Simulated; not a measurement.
**What do other settings change for random alloy of the zinc-blende GaP-InP line, x = 0.75 (64 atoms)?**

The cell holds 64 atoms: 8 Ga, 32 P and 24 In. Cell: a = 11.695 Å, b = 11.695 Å, c = 11.695 Å, α = 90.0°, β = 90.0°, γ = 90.0°. It derives from GaP (zinc-blende GaP-InP) and InP, repeated 2×2×2. Zinc-blende GaP-InP: 64 atoms, 24 of 32 Ga sites given to In at random, cell and internal coordinates interpolated linearly between the end members (Vegard's rule); not relaxed, displaced by a Gaussian of 0.02 Å. Lattice constants are starting values near those of PBE.

Geometry: as in the input.

Reference run: Kohn-Sham DFT, PBE, PAW (set soft_2), plane waves, cutoff 750 eV, Γ point, fixed occupations.

| Quantity | Value |
| --- | --- |
| r.m.s. force component | 0.4702 eV/Å |
| gap (highest filled to lowest empty level) | 0.5644 eV |
| SCF cycles | 8 |
| time | 36 s on 4 threads of Arm Neoverse V1, shared host |

Variants, in no order:
A. support functions medium, spacing 0.343 Å
B. support functions low
C. support functions medium, spacing 0.411 Å
D. support functions medium, spacing 0.297 Å

**Question.** Rank the variants by how far their forces lie from the reference's, least first.

B, D, A, C.

| variant | Δ force, r.m.s. (meV/Å) | share of r.m.s. force (%) | time over the reference's |
| --- | --- | --- | --- |
| B. support functions low | 0.172 | 0.0366 | 5.8 |
| D. support functions medium, spacing 0.297 Å | 0.437 | 0.093 | 3.2 |
| A. support functions medium, spacing 0.343 Å | 2.42 | 0.514 | 1.6 |
| C. support functions medium, spacing 0.411 Å | 190 | 40.4 | 1.3 |

[Hosts, paths, dates, database ids (printed as entryN), source tags and the programs' standing remarks are cut or masked in the printed files.]
